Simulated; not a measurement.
```json
{"subject": "4-layer 1T-CoClBr (AA) in a perpendicular field", "lattice_ang": [[3.6573, -0.0, -0.0], [-1.8286, 3.1673, -0.0], [0.0, 0.0, 38.5724]], "atoms": [["Br", 0.6667, 0.3333, 0.2333], ["Co", 1.0, 1.0, 0.2721], ["Cl", 0.3333, 0.6667, 0.3052], ["Br", 0.6667, 0.3333, 0.3873], ["Co", 1.0, 1.0, 0.4259], ["Cl", 0.3333, 0.6667, 0.459], ["Br", 0.6667, 0.3333, 0.5409], ["Co", 0.0, 0.0, 0.5796], ["Cl", 0.3333, 0.6667, 0.6126], ["Br", 0.6667, 0.3333, 0.6948], ["Co", 0.0, 0.0, 0.7334], ["Cl", 0.3333, 0.6667, 0.7667]], "method": "plane-wave DFT, PBE+U-D3(BJ), built-in PAW (and 2 further levels or steps)", "program": "unnamed code", "settings_of_one_run": "cutoff 420 eV, 18×18×1 k-mesh, Fermi-Dirac occupations, smearing width 0.05 eV, collinear spin, 4 layers, stack 4-layer 1T-CoClBr (AA), PAW set soft 2, Hubbard terms Co d U_eff 3 eV, starting moments 0.14 2.59 0.12 0.14 2.59 0.12 0.14 2.59 0.12 0.14 2.59 0.12 μB", "cost": "11 runs, 2.3 h in all on 8 threads of Arm Neoverse V2, shared host (the runs of this entry)", "notes": "In doubt: warnings of the run leave room for a lower electronic state, so energies may not be the lowest and differences between runs may mislead. The run is spin-polarised, with a total moment of 12.00 μB a cell (absolute 12.09). The program’s warnings: look outside group, minimisation memory short and other magnetic order. Semilocal functionals give gaps that are too small, and excitons are not included. Spin-orbit coupling is left out. The program flags that a lower electronic or magnetic state may exist in some of these runs, so differences between them are in doubt.", "results": {"gap_without_field": "1.46 eV", "ionisation_energy_upper_face": "6.80 eV", "electron_affinity_upper_face": "5.34 eV", "step_between_the_vacuum_levels": "0.681 eV", "equivalent_conductor_thickness_atoms_held": "16.9 Å", "equivalent_conductor_thickness_atoms_relaxed": "18.0 Å"}}
```

[Logs are printed without paths, hosts, clocks, repeated set-up lines and the standing remarks that a program may print on its own settings, such as how far it seeks lower states.]

[Hosts, paths, dates, database ids (printed as entryN), source tags and the programs' standing remarks are cut or masked in the printed files.]

[Maps of the electrostatic potential energy from the program leave out the sawtooth potential of an applied field or a dipole correction, so their vacuum need not be flat; planar profiles and work functions include it.]
